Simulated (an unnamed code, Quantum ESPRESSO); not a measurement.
# Screening and band shifts of 1T-CaCl2, 1 layer, part 6 of 6

How does 1T-CaCl2, 1 layer respond to a gate-like field without added charge?

Quantum ESPRESSO 7.5; plane-wave DFT, PBE, SG15 norm-conserving pseudopotentials; geometry and cross-check by the unnamed code with PAW datasets.

So far. Step 14 (Valence density): The density integrates to 24.000 electrons, as the 24 of the input ask. Step 19 (The same in the unnamed code: field 0.1 V/Å): At 0.1 V/Å the unnamed code's dipole is 0.0291 e Å against 0.0291 from pw.x.

### 22. Self-consistent run, with smearing = mv, degauss = 0.03 and diagonalization = rmm-davidson

How much does a setting matter? One run is repeated with a change.

Level of this step: plane-wave DFT, PBE, SG15 norm-conserving pseudopotentials (Quantum ESPRESSO 7.5).

File f1.w0.in:

```
&control
  prefix = 'f1.w0'
  outdir = './out'
  pseudo_dir = './pseudo'
  calculation = 'scf'
  tprnfor = .true.
  tefield = .true.
  dipfield = .true.
/
&system
  ibrav = 0
  nat = 3
  ntyp = 2
  ecutwfc = 60
  ecutrho = 240
  occupations = 'smearing'
  smearing = 'mv'
  degauss = 0.03
  edir = 3
  emaxpos = 0.97
  eopreg = 0.04
  eamp = 0.00194469
/
&electrons
  conv_thr = 1e-09
  mixing_beta = 0.4
  electron_maxstep = 120
  mixing_mode = 'plain'
  diagonalization = 'rmm-davidson'
/
ATOMIC_SPECIES
  Cl  35.4500  Cl_ONCV_PBE-1.2.upf
  Ca  40.0780  Ca_ONCV_PBE-1.2.upf
CELL_PARAMETERS angstrom
  4.12747139601433 0.00000000000000 -0.00000000000000
  -2.06373569800717 3.57449508234204 0.00000000000000
  -0.00000000000000 0.00000000000000 20.24731416150000
ATOMIC_POSITIONS crystal
  Cl  0.666666666667 0.333333333333 0.430760730442
  Ca  0.000000000000 0.000000000000 0.500000025663
  Cl  0.333333333333 0.666666666667 0.569239243894
K_POINTS automatic
  12 12 1 0 0 0
```

Command:

```
$ OMP_NUM_THREADS=1 mpirun -n 4 pw.x -nk 4 -in f1.w0.in > f1.w0.out
```

What it wrote:

```text
[banner, memory and clock lines left out]
Program PWSCF v.7.5 starts
[citation notice left out]

[...]
bravais-lattice index     =            0
     lattice parameter (alat)  =       7.7998  a.u.
     unit-cell volume          =    2015.8713 (a.u.)^3
     number of atoms/cell      =            3
     number of atomic types    =            2
     number of electrons       =        24.00
     number of Kohn-Sham states=           16
     kinetic-energy cutoff     =      60.0000  Ry
     charge density cutoff     =     240.0000  Ry
     scf convergence threshold =      1.0E-09
     mixing beta               =       0.4000
     number of iterations used =            8  plain     mixing
     Exchange-correlation= PBE
                           (   1   4   3   4   0   0   0)

[...]
PseudoPot. # 1 for Cl read from file:
     ./pseudo/Cl_ONCV_PBE-1.2.upf
     Pseudo is Norm-conserving, Zval =  7.0
     Generated using ONCVPSP code by D. R. Hamann
     Using radial grid of  602 points,  4 beta functions with:
                l(1) =   0
                l(2) =   0
                l(3) =   1
                l(4) =   1

     PseudoPot. # 2 for Ca read from file:
     ./pseudo/Ca_ONCV_PBE-1.2.upf
     Pseudo is Norm-conserving, Zval = 10.0
     Generated using ONCVPSP code by D. R. Hamann
     Using radial grid of  602 points,  6 beta functions with:
                l(1) =   0
                l(2) =   0
                l(3) =   1
                l(4) =   1
                l(5) =   2
                l(6) =   2

     atomic species   valence    mass     pseudopotential
     Cl                7.00    35.45000     Cl( 1.00)
     Ca               10.00    40.07800     Ca( 1.00)

     No symmetry found

[...]
number of k points=    74  Marzari-Vanderbilt smearing, width (Ry)=  0.0300
[...]
Dense  grid:   126663 G-vectors     FFT dimensions: (  40,  40, 192)

     Initial potential from superposition of free atoms

     starting charge      23.7867, renormalised to      24.0000

     negative rho (up, down):  3.773E-04 0.000E+00

     Adding external electric field

     Computed dipole along edir(3) :
        Dipole                0.0000 Ry au,          0.0000 Debye
        Dipole field          0.0000 Ry au,

        E field amplitude [Ha a.u.]:  1.9447E-03
        Potential amp.        0.1429 Ry
        Total length         36.7314 bohr

     Starting wfcs are random

     Self-consistent Calculation

     iteration #  1     ecut=    60.00 Ry     beta= 0.40
     Davidson diagonalization with overlap
     ethr =  1.00E-02,  avg # of iterations = 12.1

     Threshold (ethr) on eigenvalues was too large:
     Diagonalizing with lowered threshold

     Davidson diagonalization with overlap
     ethr =  1.99E-04,  avg # of iterations = 10.6

     negative rho (up, down):  1.394E-04 0.000E+00

     Adding external electric field

     Computed dipole along edir(3) :
        Dipole                0.0618 Ry au,          0.1571 Debye
        Dipole field          0.0004 Ry au,

        E field amplitude [Ha a.u.]:  1.9447E-03
        Potential amp.        0.1146 Ry
        Total length         36.7314 bohr

     total energy              =    -134.64729295 Ry
     estimated scf accuracy    <       0.05489645 Ry

     iteration #  2     ecut=    60.00 Ry     beta= 0.40
[...]
negative rho (up, down):  5.465E-05 0.000E+00

[...]
Dipole                0.0496 Ry au,          0.1261 Debye
[...]
E field amplitude [Ha a.u.]:  1.9447E-03
[...]
total energy              =    -134.65518359 Ry
     estimated scf accuracy    <       0.00710765 Ry

     iteration #  3     ecut=    60.00 Ry     beta= 0.40
     RMM-DIIS diagonalization
[...]
negative rho (up, down):  7.648E-06 0.000E+00

[...]
Dipole                0.0576 Ry au,          0.1464 Debye
[...]
E field amplitude [Ha a.u.]:  1.9447E-03
[...]
total energy              =    -134.65679939 Ry
     estimated scf accuracy    <       0.00146134 Ry

     iteration #  4     ecut=    60.00 Ry     beta= 0.40
     RMM-DIIS diagonalization
[...]
negative rho (up, down):  6.774E-08 0.000E+00

[...]
Dipole                0.0548 Ry au,          0.1392 Debye
[...]
E field amplitude [Ha a.u.]:  1.9447E-03
[...]
total energy              =    -134.65712416 Ry
     estimated scf accuracy    <       0.00009441 Ry

     iteration #  5     ecut=    60.00 Ry     beta= 0.40
[...]
c_bands:  1 eigenvalues not converged
     c_bands:  1 eigenvalues not converged
     c_bands:  1 eigenvalues not converged
     c_bands:  1 eigenvalues not converged
     c_bands:  1 eigenvalues not converged
     c_bands:  1 eigenvalues not converged
     c_bands:  2 eigenvalues not converged
     c_bands:  1 eigenvalues not converged
     c_bands:  1 eigenvalues not converged
     c_bands:  1 eigenvalues not converged
     c_bands:  1 eigenvalues not converged
     c_bands:  3 eigenvalues not converged
     c_bands:  1 eigenvalues not converged
     c_bands:  1 eigenvalues not converged
[...]
negative rho (up, down):  1.678E-08 0.000E+00

[...]
Dipole                0.0552 Ry au,          0.1404 Debye
[...]
E field amplitude [Ha a.u.]:  1.9447E-03
[...]
total energy              =    -134.65720378 Ry
     estimated scf accuracy    <       0.00001062 Ry

     iteration #  6     ecut=    60.00 Ry     beta= 0.40
     RMM-DIIS diagonalization
[...]
negative rho (up, down):  6.818E-08 0.000E+00

[...]
Dipole                0.0551 Ry au,          0.1400 Debye
[...]
E field amplitude [Ha a.u.]:  1.9447E-03
[...]
total energy              =    -134.65720624 Ry
     estimated scf accuracy    <       0.00000156 Ry

     iteration #  7     ecut=    60.00 Ry     beta= 0.40
     RMM-DIIS diagonalization
[...]
negative rho (up, down):  1.472E-08 0.000E+00

[...]
Dipole                0.0549 Ry au,          0.1396 Debye
[...]
E field amplitude [Ha a.u.]:  1.9447E-03
[...]
total energy              =    -134.65720672 Ry
     estimated scf accuracy    <       0.00000022 Ry

     iteration #  8     ecut=    60.00 Ry     beta= 0.40
     RMM-DIIS diagonalization
[...]
Dipole                0.0550 Ry au,          0.1399 Debye
[...]
E field amplitude [Ha a.u.]:  1.9447E-03
[...]
total energy              =    -134.65720680 Ry
     estimated scf accuracy    <       0.00000003 Ry

     iteration #  9     ecut=    60.00 Ry     beta= 0.40
     RMM-DIIS diagonalization
[...]
Dipole                0.0550 Ry au,          0.1398 Debye
[...]
E field amplitude [Ha a.u.]:  1.9447E-03
[...]
total energy              =    -134.65720682 Ry
     estimated scf accuracy    <          3.2E-09 Ry

     iteration # 10     ecut=    60.00 Ry     beta= 0.40
[...]
Dipole                0.0550 Ry au,          0.1398 Debye
[...]
E field amplitude [Ha a.u.]:  1.9447E-03
[...]
total energy              =    -134.65720682 Ry
     estimated scf accuracy    <          6.0E-09 Ry

     iteration # 11     ecut=    60.00 Ry     beta= 0.40
     RMM-DIIS diagonalization
[...]
Dipole                0.0550 Ry au,          0.1398 Debye
[...]
E field amplitude [Ha a.u.]:  1.9447E-03
[...]
End of self-consistent calculation

          k = 0.0000 0.0000 0.0000 ( 15935 PWs)   bands (ev):

   -43.5869 -24.6519 -24.5569 -24.5569 -18.0981 -17.6611  -6.9507  -6.3669
    -6.3669  -5.5849  -5.5849  -5.5645   0.6240   0.9992   0.9992   1.6301

          k = 0.0000 0.0962 0.0000 ( 15883 PWs)   bands (ev):

   -43.5866 -24.6493 -24.5655 -24.5583 -18.0757 -17.6666  -6.9269  -6.4330
    -6.3592  -5.6880  -5.6151  -5.5222   0.7664   0.9598   1.0699   1.6341

[...]
the Fermi energy is    -3.4733 ev

!    total energy              =    -134.65720682 Ry
     estimated scf accuracy    <          5.0E-10 Ry
     smearing contrib. (-TS)   =       0.00000000 Ry
     internal energy E=F+TS    =    -134.65720682 Ry

     The total energy is F=E-TS. E is the sum of the following terms:
     one-electron contribution =    -600.34557201 Ry
     hartree contribution      =     300.41458798 Ry
     xc contribution           =     -21.97952762 Ry
     ewald contribution        =     187.25349989 Ry
     electric field correction =      -0.00019507 Ry

     convergence has been achieved in  11 iterations

     Forces acting on atoms (cartesian axes, Ry/au):

     atom    1 type  1   force =     0.00000009    0.00000015   -0.00134206
     atom    2 type  2   force =    -0.00000007    0.00000012    0.00250956
     atom    3 type  1   force =    -0.00000001   -0.00000027   -0.00116750

     Total force =     0.003076     Total SCF correction =     0.000043

[...]
```

Hardware: 4 MPI ranks of Arm Neoverse V2, shared host.

Beside the run it was changed from:

```
                     quantity   this run  unchanged run  difference
dipole along the normal (e·Å)    0.02911        0.02913     -2.1e-5
             free energy (eV)  -1832.105      -1832.105           0
               SCF iterations         11              8
```

The free energy moves by +0 meV an atom.

This run starts from superposed atoms, the unchanged one from a saved density, so their iteration counts don't compare.

The physical values in this table move by up to 0.071 %.

### 23. The arithmetic

α = Δp/E = (0.02913 − (0.00000)) e Å / 0.1 V/Å = 0.2913 e Å²/V; times e/(4πε₀) = 14.40 V Å this is 4.194 Å³. With A = 14.754 Å², 4πα/A = 3.572 Å.

### 24. Outcome

```json
{
  "polarisability along the normal, a cell": "4.19 Å³",
  "sheet polarisability 4πα/A": "3.57 Å",
  "dipole without a field": "0 e·Å",
  "Kohn-Sham ionisation potential, upper face": "8.17 eV",
  "gap along the path at 0 V/Å": "5.82 eV",
  "gap along the path at 0.2 V/Å": "5.82 eV",
  "gap along the path at -0.2 V/Å": "5.82 eV"
}
```

The sheet answers a field with a polarisability of 4.19 Å³ a cell, or 4πα/A = 3.57 Å (PBE, SG15 norm-conserving). In pw.x the dipole follows the field linearly over the range tried. A perfect conductor 3.57 Å thick would screen alike; the outer atoms lie 2.80 Å apart. At 0.1 V/Å the sheet takes 0.357 eV off the potential drop. At 0.2 V/Å the gap along the path is unchanged within 0.01 eV. Quantum ESPRESSO and the unnamed code give 4.194 and 4.196 Å³ for the polarisability (pw.x from 0 and 0.1 V/Å, the unnamed code from ±0.1 V/Å), which agree. The ions stay at their zero-field places, so this is the electrons' response alone. Semilocal gaps are too small, and in strong fields empty levels can belong to the vacuum.

[Logs are printed without paths, hosts, clocks, repeated set-up lines and the standing remarks that a program may print on its own settings, such as how far it seeks lower states.]

[Hosts, paths, dates, database ids (printed as entryN), source tags and the programs' standing remarks are cut or masked in the printed files.]

[Maps of the electrostatic potential energy from the unnamed code leave out the sawtooth potential of an applied field or a dipole correction, so their vacuum need not be flat; planar profiles and work functions include it.]
